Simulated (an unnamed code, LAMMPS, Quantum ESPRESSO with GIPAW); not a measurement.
# 29Si and 27Al NMR of a model of silicon aluminium oxynitride glass, part 2 of 2

LAMMPS, the unnamed code and Quantum ESPRESSO with GIPAW; PBE.

So far. Step 3 (Field gradients): Electrostatic potential energy in the bc plane at fractional x = 0.486, with atoms of Si and Mg and O and N within 0.2 Å of it. With pseudopotentials it is smooth inside the atoms' cores, unlike the true potential.

## Step 6: NMR parameters atom by atom

To read the numbers as a spectroscopist would, each atom is sorted by its first and second neighbours.

The shieldings hold no macroscopic shape term. Neighbours count within bond cut-offs, each next neighbour once, also across a shared edge; Qn counts bridges to any network cation, and angles are those at anions between two network cations; modifiers count anions within a fixed reach (Li 2.6, Na and Ca 3.0, Sr 3.2, Ba 3.4, K 3.45 Å to O), and bonds to H stay out of an anion's mean; (×n) marks like atoms. Qn is a tetrahedron with n bridging anions; a number in brackets is a coordination number. C_Q is for 27Al, 17O, 14N, 25Mg and 43Ca.

```
atom       surroundings                                                        further  mean bond (Å)  bridge angle (°)  σ_iso (ppm)  span (ppm)  C_Q (MHz)   η_Q
 Si1              SiNO3                             next 5 Si (an anion bridges three)          1.674               143        415.1       108.7          -     -
 Si2              SiNO3                       next 1 Al, 4 Si (an anion bridges three)          1.669               134        400.4        28.6          -     -
 Si3              SiN3O       next 2 Al, 4 Si (an anion bridges three) (a shared edge)          1.743                 -        386.5        67.2          -     -
 Si4              SiN3O                       next 1 Al, 4 Si (an anion bridges three)          1.704               150        401.1        84.6          -     -
 Si5             SiN2O2                       next 2 Al, 4 Si (an anion bridges three)          1.696               132        391.9        96.8          -     -
 Si6             SiN2O2                       next 2 Al, 4 Si (an anion bridges three)          1.696               134        394.5        80.1          -     -
 Si7             SiN2O2                       next 1 Al, 5 Si (an anion bridges three)          1.685               159        392.4        66.4          -     -
 Si8              SiN3O                       next 2 Al, 4 Si (an anion bridges three)          1.729               154        395.3       121.1          -     -
 Al9              Al[4]  N3O; next 1 Al, 6 Si (an anion bridges three) (a shared edge)          1.953               165        499.4        80.3      13.80  0.29
Al10              Al[4]  N3O; next 1 Al, 5 Si (an anion bridges three) (a shared edge)          1.867               134        474.9       102.4      10.91  0.87
Ca11              Ca[5]                                                           N2O3          2.388                 -         1004         252      -5.45  0.21
Mg12              Mg[4]                                                            NO3          2.101                 -        540.7        87.8      16.90  0.76
 O13   bridging Si-O-Si                                                      near 1 Ca          1.670               163        145.8        35.1      -6.34  0.35
 O14   bridging Al-O-Si                                                              -          1.689               165        138.8        51.2      -4.44  0.66
 O15   bridging Si-O-Si                                                              -          1.652               134        168.0        47.8      -5.60  0.16
 O16   bridging Si-O-Si                                                              -          1.647               132        164.3        72.7      -5.79  0.38
 O17   bridging Al-O-Si                                                      near 1 Mg          1.730               134        192.6        68.2      -3.80  0.84
 O18  non-bridging Si-O                                                near 1 Ca, 1 Mg          1.634                 -        135.2        84.3      -3.91  0.54
 O19   bridging Si-O-Si                                                      near 1 Ca          1.678               135        137.2        33.1      -5.24  0.33
 O20   bridging Si-O-Si                                                              -          1.680               134        152.8        55.9      -5.28  0.63
 O21   bridging Si-O-Si                                                      near 1 Mg          1.681               154        144.5        67.7      -5.28  0.32
 N22    N on 3 (SiSiSi)                                                              -          1.758                 -        143.2        20.5      -2.72  0.31
 N23    N on 3 (AlSiSi)                                                              -          1.802                 -        148.7        20.3      -1.94  0.15
 N24    N on 3 (SiSiSi)                                                              -          1.748                 -        137.9        19.1      -1.78  0.40
 N25    N on 3 (AlAlSi)                                                              -          1.784                 -        138.6        41.9      -1.85  0.36
 N26   bridging Si-N-Si                                                      near 1 Mg          1.699               154        135.6        32.7       1.83  0.71
 N27    N on 3 (AlSiSi)                                                      near 1 Ca          1.792                 -        130.6        27.8       1.81  0.98
 N28   bridging Si-N-Si                                                      near 1 Ca          1.670               130         82.3       109.2       1.55  0.54
 N29  N on 4 (AlAlSiSi)                                                              -          1.947                 -        125.6        29.5      -1.65  0.69
```

Gathered by surroundings (P_Q = |C_Q| (1 + η²/3)^½):

```
nucleus       surroundings  atoms  scale  mean (ppm)     range (ppm)  mean P_Q (MHz)
   29Si             SiN2O2      3  σ_iso       392.9  391.9 to 394.5               -
   29Si              SiN3O      3  σ_iso       394.3  386.5 to 401.1               -
   29Si              SiNO3      2  σ_iso       407.7  400.4 to 415.1               -
   27Al              Al[4]      2  σ_iso       487.2  474.9 to 499.4           13.10
    17O  non-bridging Si-O      1  σ_iso       135.2               -            4.09
    17O   bridging Si-O-Si      6  σ_iso       152.1  137.2 to 168.0            5.73
    17O   bridging Al-O-Si      2  σ_iso       165.7  138.8 to 192.6            4.49
    15N   bridging Si-N-Si      2  σ_iso       109.0   82.3 to 135.6               -
    15N  N on 4 (AlAlSiSi)      1  σ_iso       125.6               -               -
    15N    N on 3 (AlAlSi)      1  σ_iso       138.6               -               -
    15N    N on 3 (AlSiSi)      2  σ_iso       139.7  130.6 to 148.7               -
    15N    N on 3 (SiSiSi)      2  σ_iso       140.5  137.9 to 143.2               -
   25Mg              Mg[4]      1  σ_iso       540.7               -           18.45
   43Ca              Ca[5]      1  σ_iso        1004               -            5.49
```

## Step 7: Outcome

| Item | Value |
| --- | --- |
| non-bridging anions per network cation | 0.10 |
| 29Si, SiN2O2 | 3 atoms, mean σ_iso 392.9 ppm |
| 29Si, SiN3O | 3 atoms, mean σ_iso 394.3 ppm |
| 29Si, SiNO3 | 2 atoms, mean σ_iso 407.7 ppm |
| 27Al, Al with 4 neighbours | 2 atoms, mean σ_iso 487.2 ppm, mean P_Q 13.10 MHz |
| 17O, non-bridging Si-O | 1 atom, mean σ_iso 135.2 ppm, mean P_Q 4.09 MHz |
| 17O, bridging Si-O-Si | 6 atoms, mean σ_iso 152.1 ppm, mean P_Q 5.73 MHz |
| 17O, bridging Al-O-Si | 2 atoms, mean σ_iso 165.7 ppm, mean P_Q 4.49 MHz |
| 15N, bridging Si-N-Si | 2 atoms, mean σ_iso 109.0 ppm |
| 15N, N on 4 (AlAlSiSi) | 1 atom, mean σ_iso 125.6 ppm |
| 15N, N on 3 (AlAlSi) | 1 atom, mean σ_iso 138.6 ppm |
| 15N, N on 3 (AlSiSi) | 2 atoms, mean σ_iso 139.7 ppm |
| 15N, N on 3 (SiSiSi) | 2 atoms, mean σ_iso 140.5 ppm |
| 25Mg, Mg with 4 neighbours | 1 atom, mean σ_iso 540.7 ppm, mean P_Q 18.45 MHz |
| 43Ca, Ca with 5 neighbours | 1 atom, mean σ_iso 1004 ppm, mean P_Q 5.49 MHz |

**Reading.** The 29 atoms fall into 14 classes of surroundings; 29Si covers σ_iso 386.5 to 415.1 ppm over SiN2O2, SiN3O and SiNO3. Non-bridging oxygens have smaller couplings than bridging ones (mean P_Q 4.1 against 5.4 MHz), as their bonds to the modifiers are more ionic. Al-O-Si bridges have a mean P_Q of 4.5 MHz and Si-O-Si bridges 5.7 MHz, the drop that parts them in ¹⁷O MQMAS. Over the 6 sites of class bridging Si-O-Si, σ_iso falls with the mean bond length, by 6.8 ppm for each 0.01 Å (correlation -0.84; few points, so a rough guide). The cell grew by 2.6 % in volume. The shares of structural units belong to this one small cell, cooled at 20 K/ps, and are not those of a real glass; strain and the lack of motion tend to raise C_Q of tetrahedral and modifier sites. In tests on four oxide crystals this set-up gave field gradients 4 to 9 % above those of a second PAW code at oxygen, and 6 % below at Al in corundum. Semilocal functionals place the empty d states of Ca too low, which deshields neighbouring O and F too much. The k mesh (2×2×2, shifted) is coarse and was not converged for this cell.

Measured cost of this study's runs, whether or not they are used above (CaMgAl2Si8N8O9, 29 atoms), on shared hosts:

| program | run | level | k-mesh | cutoff | hardware | wall time |
| --- | --- | --- | --- | --- | --- | --- |
| unnamed code | cell relaxation | PBE | 2×2×2 | 420 eV | 4 threads of Arm Neoverse V1 | 70 s |
| unnamed code | SCF and fields at the nuclei | PBE | 2×2×2 | 420 eV | 4 threads of Arm Neoverse V1 | 10 s |

Each time is that of one step. Some steps read the files of earlier runs, which need not all be listed here.

[Logs are printed without paths, hosts, clocks, repeated set-up lines and the standing remarks that a program may print on its own settings, such as how far it seeks lower states.]

[Hosts, paths, dates, database ids (printed as entryN), source tags and the programs' standing remarks are cut or masked in the printed files.]

[Where a shifted k mesh is named, it is that of the shielding runs; field gradients and relaxations by the unnamed code can have run on the unshifted mesh.]

[This study's Quantum ESPRESSO runs used a patched development version (8.0dev).]
